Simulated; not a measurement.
# Os/BeO/Ir: conductance against the thickness of the layer, part 5 of 5

How fast does the current through Os/BeO/Ir fall with each added layer? The lower electrode is Os hcp(0001), the upper one Ir fcc(111); the barrier is BeO wurtzite(0001) (whole bilayers). In the first transport cell, after relaxation, the nearest pair of electrode and barrier is Os–O at 2.15 Å, along the normal, at the lower face and Ir–Be at 2.49 Å, along the normal, at the upper one. All share a net of side 2.73 Å, which strains the lower electrode by -0.7 %, the upper one by -0.2 % and the barrier by +0.7 %, against typed lattice constants near PBE's. The first steps treat the bulk electrodes alone.

PBE DFT, plane waves, PAW files (the session's first sound run).

So far, transmission at the Fermi level (a spin, zone mean): step 5 (T(E) of the junction) 3.3e-5; step 6 (conductance, atomic planes in the barrier 4, gap between the electrodes 7.34 Å) 0.00692; step 7 (conductance on a fine mesh, 27 atoms) 3.3e-5; step 8 (conductance, atomic planes in the barrier 12, gap between the electrodes 16.14 Å) 7.9e-8. Also channels of the lower lead: step 5 1.15; step 7 1.19.

## Step 9: Comparing the runs

Times are for 4 threads of Intel Xeon at 2.50GHz (Skylake/Cascade Lake), shared host. Results by setting:

```tsv
no.	gap between the electrodes (Å)	junction conductance (S/m²)	resistance-area product beyond the leads (Ω um²)	time	memory (GiB)
1	7.34	9.01e12	0.1104	5.6 min	2.2
2	11.74	4.01e10	24.95	5.6 min	2.5
3	16.14	99335000	10067	8.7 min	2.8
```

The runs together. The transmission, zone mean by energy, zero at the Fermi level:

```tsv
energy (eV)	7.34	11.74	16.14
-0.260	0.00925	3.9e-5	1.2e-7
-0.223	0.00932	3.5e-5	1.0e-7
-0.185	0.0102	4.0e-5	1.1e-7
-0.147	0.00960	4.4e-5	1.6e-7
-0.110	0.00876	4.0e-5	1.5e-7
-0.072	0.0140	8.9e-5	2.4e-7
-0.035	0.00694	3.1e-5	8.4e-8
0.003	0.00692	3.3e-5	7.9e-8
0.040	0.00804	3.3e-5	6.7e-8
0.077	0.00779	2.8e-5	6.4e-8
0.115	0.00644	3.0e-5	5.1e-8
0.152	0.00729	3.7e-5	5.3e-8
0.190	0.00853	5.0e-5	6.6e-8
0.228	0.00859	5.4e-5	9.1e-8
0.265	0.00644	3.8e-5	6.5e-8
```

## Step 10: Fit against thickness

This step: Fit of the logarithm of the conductance against the barrier's thickness, from PBE DFT, plane waves, PAW files.

No new run: the logarithm is fitted against the thickness.

Numbers from this step:

- decay constant of the conductance: 1.3 Å⁻¹
- r.m.s. misfit of ln G: 0.14

From the end points alone, β = ln(9.01e+12 / 9.93e+07) / 8.80 Å = 11.42 / 8.80 Å = 1.30 Å⁻¹. One end point carries an error estimate of 84 %; a factor of 1.8 on it would move β by 0.07 Å⁻¹.

## Step 11: A check of the settings, 27 atoms

This step: PBE DFT, plane waves, PAW files; ballistic transmission by layer matching between semi-infinite leads; changed: hamiltonian.hubbard = {"sites": [{"species": "Os", "l": "d", "u_eff": 8.0}], "double_counting": "fll"}, basis.ecutwfc = "33.1 Ry".

System of this step: Os/BeO/Ir. The cell holds 27 atoms: 11 Os, 4 O, 4 Be and 8 Ir. Cell: a = 2.730 Å, b = 2.730 Å, c = 63.154 Å, α = 90.0°, β = 90.0°, γ = 120.0°. Regions: left electrode, 11 atoms (11 Os); barrier, 8 atoms (4 O and 4 Be); right electrode, 8 atoms (8 Ir). Vacuum lies along c.

This run repeats an earlier one, its twin (the spectrum run, 8 atomic planes between the electrodes), with three settings changed (hamiltonian.hubbard.sites, hamiltonian.hubbard.double_counting, basis.ecutwfc; files written aside). It is meant to test what a Hubbard term shifts and whether the cutoff is converged. Where the input is shown as a difference, that is against the step before, not the twin.

input.yaml reads:

```yaml
crystal:
  lattice:
    - [2.73, 0.0, 0.0]
    - [-1.365, 2.3642493523, 0.0]
    - [0.0, 0.0, 63.153908122]
  atoms:
    - { symbol: Os, position: [0.0, 0.0, 0.1108403297] }
    - { symbol: Os, position: [0.33333333, 0.66666667, 0.1454351045] }
    - { symbol: Os, position: [0.0, 0.0, 0.1800298793] }
    - { symbol: Os, position: [0.33333333, 0.66666667, 0.2146246541] }
    - { symbol: Os, position: [0.0, 0.0, 0.2492194289] }
    - { symbol: Os, position: [0.33333333, 0.66666667, 0.2838142037] }
    - { symbol: Os, position: [0.0, 0.0, 0.3184089785] }
    - { symbol: Os, position: [0.33333333, 0.66666667, 0.3530037533] }
    - { symbol: Os, position: [0.0, 0.0, 0.3875985281] }
    - { symbol: Os, position: [0.33333333, 0.66666667, 0.4221933029] }
    - { symbol: Os, position: [0.0, 0.0, 0.4553963095] }
    - { symbol: O, position: [0.0, 0.0, 0.4894597798] }
    - { symbol: Be, position: [0.33333333, 0.66666667, 0.4972516755] }
    - { symbol: O, position: [0.33333333, 0.66666667, 0.5237789419] }
    - { symbol: Be, position: [0.0, 0.0, 0.53218811] }
    - { symbol: O, position: [0.0, 0.0, 0.5585684472] }
    - { symbol: Be, position: [0.33333333, 0.66666667, 0.5669682325] }
    - { symbol: O, position: [0.33333333, 0.66666667, 0.5934171411] }
    - { symbol: Be, position: [0.0, 0.0, 0.6018215932] }
    - { symbol: Ir, position: [0.0, 0.0, 0.6412534039] }
    - { symbol: Ir, position: [0.33333333, 0.66666667, 0.67643374] }
    - { symbol: Ir, position: [0.66666667, 0.33333333, 0.7118880618] }
    - { symbol: Ir, position: [0.0, 0.0, 0.7473423835] }
    - { symbol: Ir, position: [0.33333333, 0.66666667, 0.7827967052] }
    - { symbol: Ir, position: [0.66666667, 0.33333333, 0.8182510269] }
    - { symbol: Ir, position: [0.0, 0.0, 0.8537053486] }
    - { symbol: Ir, position: [0.33333333, 0.66666667, 0.8891596703] }
kpoints:
  mp_grid: { grid: [12, 12, 1] }
scf:
  occupations: { method: fermi_dirac, width: 0.1 }
  max_iter: 150
hamiltonian:
  xc: pbe
  hubbard: { sites: [{ species: Os, l: d, u_eff: 8.0 }], double_counting: fll }
output:
  transmission:
    kmesh: [18, 18]
    e_range: [-3, 3]
    de: 0.1
    leads: [[4, 6], [23, 24]]
  dos: { projected: true, e_range: [-6, 5], de: 0.05 }
  write_potential: true
  write_density: true
  volumetric_format: npy
basis:
  ecutwfc: "33.1 Ry"
```

Command:

```bash
> dft run input.yaml --threads 4 --pin off --max-ram 10240MiB --backend cpu --events-out ev --progress --plain --runs-dir out
```

Numbers of over 12 decimals in the logs are rounded to 6 here.

Log:

```text
Os: projections on atomic orbitals take those of the free atom [Kr 4d10 4f14] 5s2 5p6 5d6 6s2, of charge +0.00 (hamiltonian.pseudopotentials.projection_atoms); the dataset's partial waves leave at most 7.8e-5 of an orbital's norm unspanned inside its sphere
O: projections on atomic orbitals take those of the free atom [He] 2s2 2p4, of charge +0.00 (hamiltonian.pseudopotentials.projection_atoms); the dataset's partial waves leave at most 1.9e-8 of an orbital's norm unspanned inside its sphere
Be: projections on atomic orbitals take those of the free atom [He] 2s2, of charge +0.00 (hamiltonian.pseudopotentials.projection_atoms); the dataset's partial waves leave at most 1.1e-9 of an orbital's norm unspanned inside its sphere
Ir: projections on atomic orbitals take those of the free atom [Kr 4d10 4f14] 5s2 5p6 5d7 6s2, of charge +0.00 (hamiltonian.pseudopotentials.projection_atoms); the dataset's partial waves leave at most 8.4e-5 of an orbital's norm unspanned inside its sphere
Engine: dft, x86_64-unknown-linux-gnu
Pseudopotentials: kind: paw
Pseudopotential: Os, paw, valence charge 16, recommended cutoff 420 eV (normal), Os.paw
Pseudopotential: O, paw, valence charge 6, recommended cutoff 420 eV (normal), O.paw
Pseudopotential: Be, paw, valence charge 2, recommended cutoff 420 eV (normal), Be.paw
Pseudopotential: Ir, paw, valence charge 17, recommended cutoff 420 eV (normal), Ir.paw
Functional definition: PBE
  parameter kappa = 0.804
  parameter beta = 0.066725
  exchange = pbe_x(kappa = kappa, mu = beta*pi^2/3)
  correlation = pbe_c(beta = beta)
Crystal: 27 atoms, lattice volume = 407.621 Å³
Basis set: ecut = 450.348442 eV, 8931 PW (Γ)
Bands: 207, of which v1, the nominal top of the filled ones, is band 172 counted from 1 (171 counted from 0)
Symmetry: 6 space group operations
Space group: P3m1 (ITA 156), of the structure as read, at distance tolerance 7.4e-5 Å
k-points: 19 of 144 (time reversal used)
Non-local potential: Os, projectors of the file, l = 0: 3, l = 1: 2, l = 2: 2, l = 3: 1
Non-local potential: O, projectors of the file, l = 0: 2, l = 1: 2, l = 2: 1
Non-local potential: Be, projectors of the file, l = 0: 2, l = 1: 2, l = 2: 1
Non-local potential: Ir, projectors of the file, l = 0: 3, l = 1: 2, l = 2: 2, l = 3: 1
PAW form: soft (Blöchl's): semilocal exchange-correlation on the pseudo side does not see the compensation charge
PAW one-centre angular grid: Os, 590 points (default); XC on 64 Gauss nodes
PAW one-centre angular grid: O, 110 points (default); XC on 64 Gauss nodes
PAW one-centre angular grid: Be, 110 points (default); XC on 64 Gauss nodes
PAW one-centre angular grid: Ir, 590 points (default); XC on 64 Gauss nodes
[...]
SCF iter  31: F=—  HF=-223268.855765 eV  |F-HF|=—  |Δ(HF+E_count)|=   3.55e-7  Δρ=1.18e-5  dr2=9.04e-7  ethr=1.02e-9  ⟨swp⟩=2.3  Hψ=5505  notcnv=0  defer=131
SCF iter  32: F=—  HF=-223268.855765 eV  |F-HF|=—  |Δ(HF+E_count)|=   4.18e-7  Δρ=1.08e-5  dr2=1.58e-6  ethr=2.63e-10  ⟨swp⟩=2.9  Hψ=6467  notcnv=0  defer=131
SCF iter  33: F=—  HF=-223268.855766 eV  |F-HF|=—  |Δ(HF+E_count)|=   1.66e-7  Δρ=6.61e-6  dr2=1.38e-6  ethr=2.63e-10  ⟨swp⟩=2.3  Hψ=5570  notcnv=0  defer=131
SCF iter  34: F=—  HF=-223268.855766 eV  |F-HF|=—  |Δ(HF+E_count)|=   1.40e-7  Δρ=1.04e-5  dr2=6.10e-7  ethr=2.63e-10  ⟨swp⟩=2.6  Hψ=5831  notcnv=0  defer=131
SCF iter  35: F=-223268.855766 eV  HF=-223268.855766 eV  |F-HF|=5.97e-8  |Δ(HF+E_count)|=   2.72e-8  Δρ=3.40e-6  dr2=7.45e-8  ethr=2.91e-11  ⟨swp⟩=11.8  Hψ=16720  notcnv=0
SCF 1 converged in 35 iterations: F = -223268.855766 eV  dr2 = 7.45e-8
[...]
WARN: The output density's exchange-correlation potential varies sharply where the density is thin. Do not read a vacuum level from v_tot or v_xc, or from such a field of the output density. On a cell that repeats whose density bears no net charge and no dipole along the vacuum's axis use v_es (v_loc + v_h of the components); under efield.dipole_correction with no amplitude use v_es + v_field, which holds any externa [...]
SCF converged after 35 iterations
Free energy (F): -223268.855766 eV
Harris-Foulkes:  -223268.855766 eV  (|F-HF|=5.97e-8)
Internal energy: -223268.385473 eV  (E = F + TS)
E sigma→0 (E₀):  -223268.620619 eV
Entropy (-TS):   -0.470293 eV (-17.418 meV/atom)
Fermi energy:    16.577823 eV
--- Per-component energies (eV) ---
  E_band       = -3839.570287
  E_kinetic    = 11989.127806
  E_local      = -469748.415901  (includes V_loc(G=0)·N_el)
  E_nonlocal   = 773.405397
  E_hartree    = 231792.851586
  E_xc         = -5454.212139
  E_vxc        = -5988.031232  (∫ρ·V_xc dr)
  E_hubbard    = 88.040973  (on-site DFT+U / exact-exchange correction)
  E_vhub       = -132.477043  (the Hubbard potential's part of the band-sum identity)
  E_paw        = -173795.583991  (= ΣΔE_a)
  E_vpaw       = -4318.858782  (= ΣTr[D̂ρ^β])
  E_aug_tail   = 0.008278  (compensation charges beyond the density's cutoff)
  E_ewald      = 181086.392518
  E_smearing   = -0.470293  (= −TS)
  E_closure    = 0.000000  (closes the sum)
  Σ components = -223268.855766   (vs F -223268.855766, Δ=0.00e0)
--- Band table (eV; the first three rows and the last of 19) ---
  k-point 0: bands = [... 168 lower, 15.3877, 15.3960, 15.3960, 15.4735, 15.4735, 15.5143, 15.5143, 15.7687, ... 31 higher]
  k-point 1: bands = [... 168 lower, 15.0128, 15.2222, 15.2572, 15.3237, 15.3399, 15.3786, 15.5230, 15.5852, ... 31 higher]
  k-point 2: bands = [... 168 lower, 14.8389, 14.9838, 15.0071, 15.0629, 15.1910, 15.2098, 15.2166, 15.2912, ... 31 higher]
  k-point 18: bands = [... 168 lower, 16.8304, 16.8484, 16.9184, 17.1194, 17.1344, 17.1731, 17.4769, 17.7980, ... 31 higher]
Occupation matrices written to <dir>
Error: transmission: the sites of the lead [4, 6] differ in their species, or no multiple of their step up to half the cell repeats the moments and Hubbard potentials there. The run can end with other places, moments or Hubbard potentials than the input shows: name the leads of that state
```

It took 6.3 min on 4 threads of Intel Xeon at 2.50GHz (Skylake/Cascade Lake), shared host; peak memory 4 GiB.

The run ended with an error after its SCF cycle had converged; no result of it is taken.

The program's message: “Error: transmission: the sites of the lead [4, 6] differ in their species, or no multiple of their step up to half the cell repeats the moments and Hubbard potentials there. The run can end with other …”

## Step 12: A repeat with changed settings, 23 atoms

This step: PBE DFT, plane waves, PAW files; ballistic transmission by layer matching between semi-infinite leads; changed: kpoints.mp_grid.grid = [8, 8, 1].

System of this step: Os/BeO/Ir. The cell holds 23 atoms: 11 Os, 2 O, 2 Be and 8 Ir. Its edges and angles: a = 2.730 Å, b = 2.730 Å, c = 58.756 Å, α = 90.0°, β = 90.0°, γ = 120.0°. Regions: left electrode, 11 atoms (11 Os); barrier, 4 atoms (2 O and 2 Be); right electrode, 8 atoms (8 Ir). Vacuum lies along c.

This run repeats an earlier one, its twin (the conductance run, 4 atomic planes between the electrodes), with one setting changed (kpoints.mp_grid.grid; files written aside). It is meant to test whether the SCF mesh is converged. Where the input is shown as a difference, that is against the step before, not the twin.

input.yaml reads:

```yaml
crystal:
  lattice:
    - [2.73, 0.0, 0.0]
    - [-1.365, 2.3642493523, 0.0]
    - [0.0, 0.0, 58.7559836876]
  atoms:
    - { symbol: Os, position: [0.0, 0.0, 0.1191368021] }
    - { symbol: Os, position: [0.33333333, 0.66666667, 0.1563210188] }
    - { symbol: Os, position: [0.0, 0.0, 0.1935052355] }
    - { symbol: Os, position: [0.33333333, 0.66666667, 0.2306894522] }
    - { symbol: Os, position: [0.0, 0.0, 0.2678736688] }
    - { symbol: Os, position: [0.33333333, 0.66666667, 0.3050578855] }
    - { symbol: Os, position: [0.0, 0.0, 0.3422421022] }
    - { symbol: Os, position: [0.33333333, 0.66666667, 0.3794263189] }
    - { symbol: Os, position: [0.0, 0.0, 0.4166105356] }
    - { symbol: Os, position: [0.33333333, 0.66666667, 0.4537947523] }
    - { symbol: Os, position: [0.0, 0.0, 0.489483026] }
    - { symbol: O, position: [0.0, 0.0, 0.5260961697] }
    - { symbol: Be, position: [0.33333333, 0.66666667, 0.534471294] }
    - { symbol: O, position: [0.33333333, 0.66666667, 0.5629841439] }
    - { symbol: Be, position: [0.0, 0.0, 0.5720176748] }
    - { symbol: Ir, position: [0.0, 0.0, 0.6144009828] }
    - { symbol: Ir, position: [0.33333333, 0.66666667, 0.6522145904] }
    - { symbol: Ir, position: [0.66666667, 0.33333333, 0.6903226917] }
    - { symbol: Ir, position: [0.0, 0.0, 0.7284307929] }
    - { symbol: Ir, position: [0.33333333, 0.66666667, 0.7665388942] }
    - { symbol: Ir, position: [0.66666667, 0.33333333, 0.8046469954] }
    - { symbol: Ir, position: [0.0, 0.0, 0.8427550967] }
    - { symbol: Ir, position: [0.33333333, 0.66666667, 0.8808631979] }
kpoints:
  mp_grid: { grid: [8, 8, 1] }
scf:
  occupations: { method: fermi_dirac, width: 0.1 }
  max_iter: 150
hamiltonian:
  xc: pbe
output:
  transmission:
    kmesh: [36, 36]
    e_range: [-0.26, 0.27]
    de: 0.0375
    leads: [[4, 6], [19, 20]]
```

Log:

```text
[...]
Crystal: 23 atoms, lattice volume = 379.235 Å³
Basis set: ecut = 420 eV, 7451 PW (Γ)
Bands: 197, of which v1, the nominal top of the filled ones, is band 164 counted from 1 (163 counted from 0)
Symmetry: 6 space group operations
[...]
k-points: 10 of 64 (time reversal used)
[...]
SCF iter   1: F=—  HF=-222038.235642 eV  |F-HF|=—  |Δ(HF+E_count)|=         —  Δρ=4.53e-2  dr2=2.05e3  ethr=1.77e-3  ⟨swp⟩=7.2  Hψ=8031  notcnv=0  defer=22
[...]
SCF iter  10: F=-222034.829596 eV  HF=-222034.829596 eV  |F-HF|=7.45e-8  |Δ(HF+E_count)|=   2.48e-8  Δρ=2.19e-6  dr2=9.53e-8  ethr=3.05e-11  ⟨swp⟩=10.4  Hψ=5647  notcnv=0
SCF 1 converged in 10 iterations: F = -222034.829596 eV  dr2 = 9.53e-8
[...]
transmission: 661 of 6604 steps passed
transmission: 1321 of 6604 steps passed
[...]
transmission: 6604 of 6604 steps passed
SCF converged after 10 iterations
Free energy (F): -222034.829596 eV
[...]
Internal energy: -222034.292971 eV  (E = F + TS)
E sigma→0 (E₀):  -222034.561283 eV
Entropy (-TS):   -0.536626 eV (-23.332 meV/atom)
Fermi energy:    17.680679 eV
[...]
--- Band table (eV; the first three rows and the last of 10) ---
  k-point 0: bands = [... 160 lower, 16.4349, 16.4485, 16.4485, 16.5781, 16.5781, 16.7431, 16.7431, 16.8384, ... 29 higher]
  k-point 1: bands = [... 160 lower, 16.0306, 16.1203, 16.2189, 16.2968, 16.3200, 16.3498, 16.4868, 16.5770, ... 29 higher]
  k-point 2: bands = [... 160 lower, 16.6699, 16.7457, 16.8796, 16.9039, 16.9177, 16.9604, 17.1171, 17.1374, ... 29 higher]
  k-point 9: bands = [... 160 lower, 17.9319, 18.1255, 18.2344, 18.2785, 18.4157, 18.4804, 18.6237, 18.9490, ... 29 higher]
--- Transmission ---
  basis      : 55 plane waves across, 52 finite elements along
  points     : 127, standing for a mesh of 36 x 36
[...]
filled         : 80.6 meV under the level at which it is neutral
    channels       : 1.209105e0 a spin
[...]
slowest decay  : 0.0720 /Å at (0.2500, 0.1944)
[...]
filled         : 21.3 meV over the level at which it is neutral
    channels       : 1.612654e0 a spin
[...]
slowest decay  : 0.0181 /Å at (0.3333, 0.3333)
  junction   : crystal 0 to crystal 1, 17.53 to 43.22 Å
    transmission   : 8.384486e-3 a spin
[...]
resistance     : 8.5938e-2 Ω µm² beyond half of each lead's own
```

Elapsed: 5.9 min, on 4 threads; peak memory 1.9 GiB.

Residual by cycle:

cycle, log10 residual and a bar from the least value:
```
        1        3.3 ##############################
        2        1.7 #########################
        3       -0.1 ####################
        4       -1.3 #################
        5       -2.6 #############
        6       -3.7 ##########
        7       -4.8 ######
        8       -5.6 ####
        9       -6.4 ##
       10       -7.0
```

The run finished with changed settings (kpoints.mp_grid.grid = [8, 8, 1]); it serves as a test.

The conductance is 1.2e13 S/m² against 9.0e12 S/m² in the twin: a change of +28 %.

The two runs compared:

```tsv
quantity	this run	sound run	difference
free energy (eV)	-222034.83	-222034.87	0.0443
Fermi energy (eV)	17.681	17.701	-0.0203
transmission at the Fermi level (a spin, zone mean)	0.0083845	0.0069241	0.00146
channels of the lower lead	1.2091	1.1860	0.0231
potential step in the lower lead (meV)	67.1	46	21.1
ballistic conductance of the lower lead (S/m²)	1.442e15	1.425e15	1.8e13
potential step in the upper lead (meV)	36.5	5.9	30.6
ballistic conductance of the upper lead (S/m²)	1.927e15	1.914e15	1.3e13
junction conductance (S/m²)	1.156e13	9.010e12	2.5e12
resistance-area product beyond the leads (Ω um²)	0.085938	0.11038	-0.0244
```

One result that differs is the potential step in the upper lead, 36.5 meV against 5.9 meV.

## Step 13: What came out

* 1/G at 7.34 Å gap: 0.111 Ω um²
* 1/G at 16.1 Å gap: 10067 Ω um²
* decay constant β: 1.3 Å⁻¹

A fit of ln G against d gives β = 1.3 Å⁻¹, and step by step the slopes are 1.23 and 1.36 Å⁻¹. They agree within a fifth, so G falls as one exponential, by a factor of ten every 1.8 Å. At the Fermi level the layers of the barrier in the wide-window run (8 planes) hold from 1.9e-4 to 0.040 states an eV and atom. A semilocal functional narrows gaps, which tends to make the decay too slow. For band edges and narrow resonances between the energies solved the program's estimate reaches 506 %, so such features can't be ruled out. The program's largest other error estimate on these conductances is 84 %, from the leads' potential steps, in the run that gave 9.9e7 S/m². In 3 of these 3 runs a lead's potential steps by more than 25 meV, which the program flags as too much. No spin-orbit coupling, phonons, disorder or image charges enter; the interfaces are ordered, one cell wide and lattice-matched by strain. Semilocal gaps are too small, which can bring a band edge of the barrier nearer to the Fermi level than it is.

[Logs are printed without paths, hosts, clocks, repeated set-up lines and the standing remarks that a program may print on its own settings, such as how far it seeks lower states.]

[Hosts, paths, dates, database ids (printed as entryN), source tags and the programs' standing remarks are cut or masked in the printed files.]
